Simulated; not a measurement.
# Calculated records

```xyz
7
Lattice="3.838 0.000 0.000 -1.919 3.323 0.000 0.000 0.000 30.388" Properties=species:S:1:pos:R:3 subject="Stack of 2H-HfI2 under In2SSe, shifted by two thirds of the diagonal in a perpendicular field" method="plane-wave DFT, PBE-D3(BJ), built-in PAW (and 4 further levels or steps)" program="unnamed code" settings_of_one_run="cutoff 420 eV, 12×12×1 k-mesh, smearing width 0.05 eV, 2 layers, stack of 2H-HfI2 under In2SSe, shifted by two thirds of the diagonal, PAW set soft 2" cost="11 runs, 13 min in all on 4 threads of Intel Xeon Platinum 8488C (Sapphire Rapids), shared host (the runs of this entry)" notes="The program’s warnings: xc potential rough in thin density. Semilocal functionals give gaps that are too small, and excitons are not included. The field series itself is without spin-orbit coupling." gap_without_field="0.0306 eV" ionisation_energy_upper_face="4.17 eV" electron_affinity_upper_face="4.14 eV" step_between_the_vacuum_levels="0.914 eV" equivalent_conductor_thickness_atoms_held="14.0 Å" largest_split_over_2k_that_stays_linear_in_k_at_0p2_v_a="0.201 eV Å"
I     0.000    2.216    9.000
Hf    0.000    0.000   10.902
I     0.000    2.216   12.794
Se    0.000    0.000   15.981
In    1.919    1.108   17.385
In    1.919    1.108   20.176
S     0.000    0.000   21.388
```

[Logs are printed without paths, hosts, clocks, repeated set-up lines and the standing remarks that a program may print on its own settings, such as how far it seeks lower states.]

[Hosts, paths, dates, database ids (printed as entryN), source tags and the programs' standing remarks are cut or masked in the printed files.]

[Maps of the electrostatic potential energy from the program leave out the sawtooth potential of an applied field or a dipole correction, so their vacuum need not be flat; planar profiles and work functions include it.]
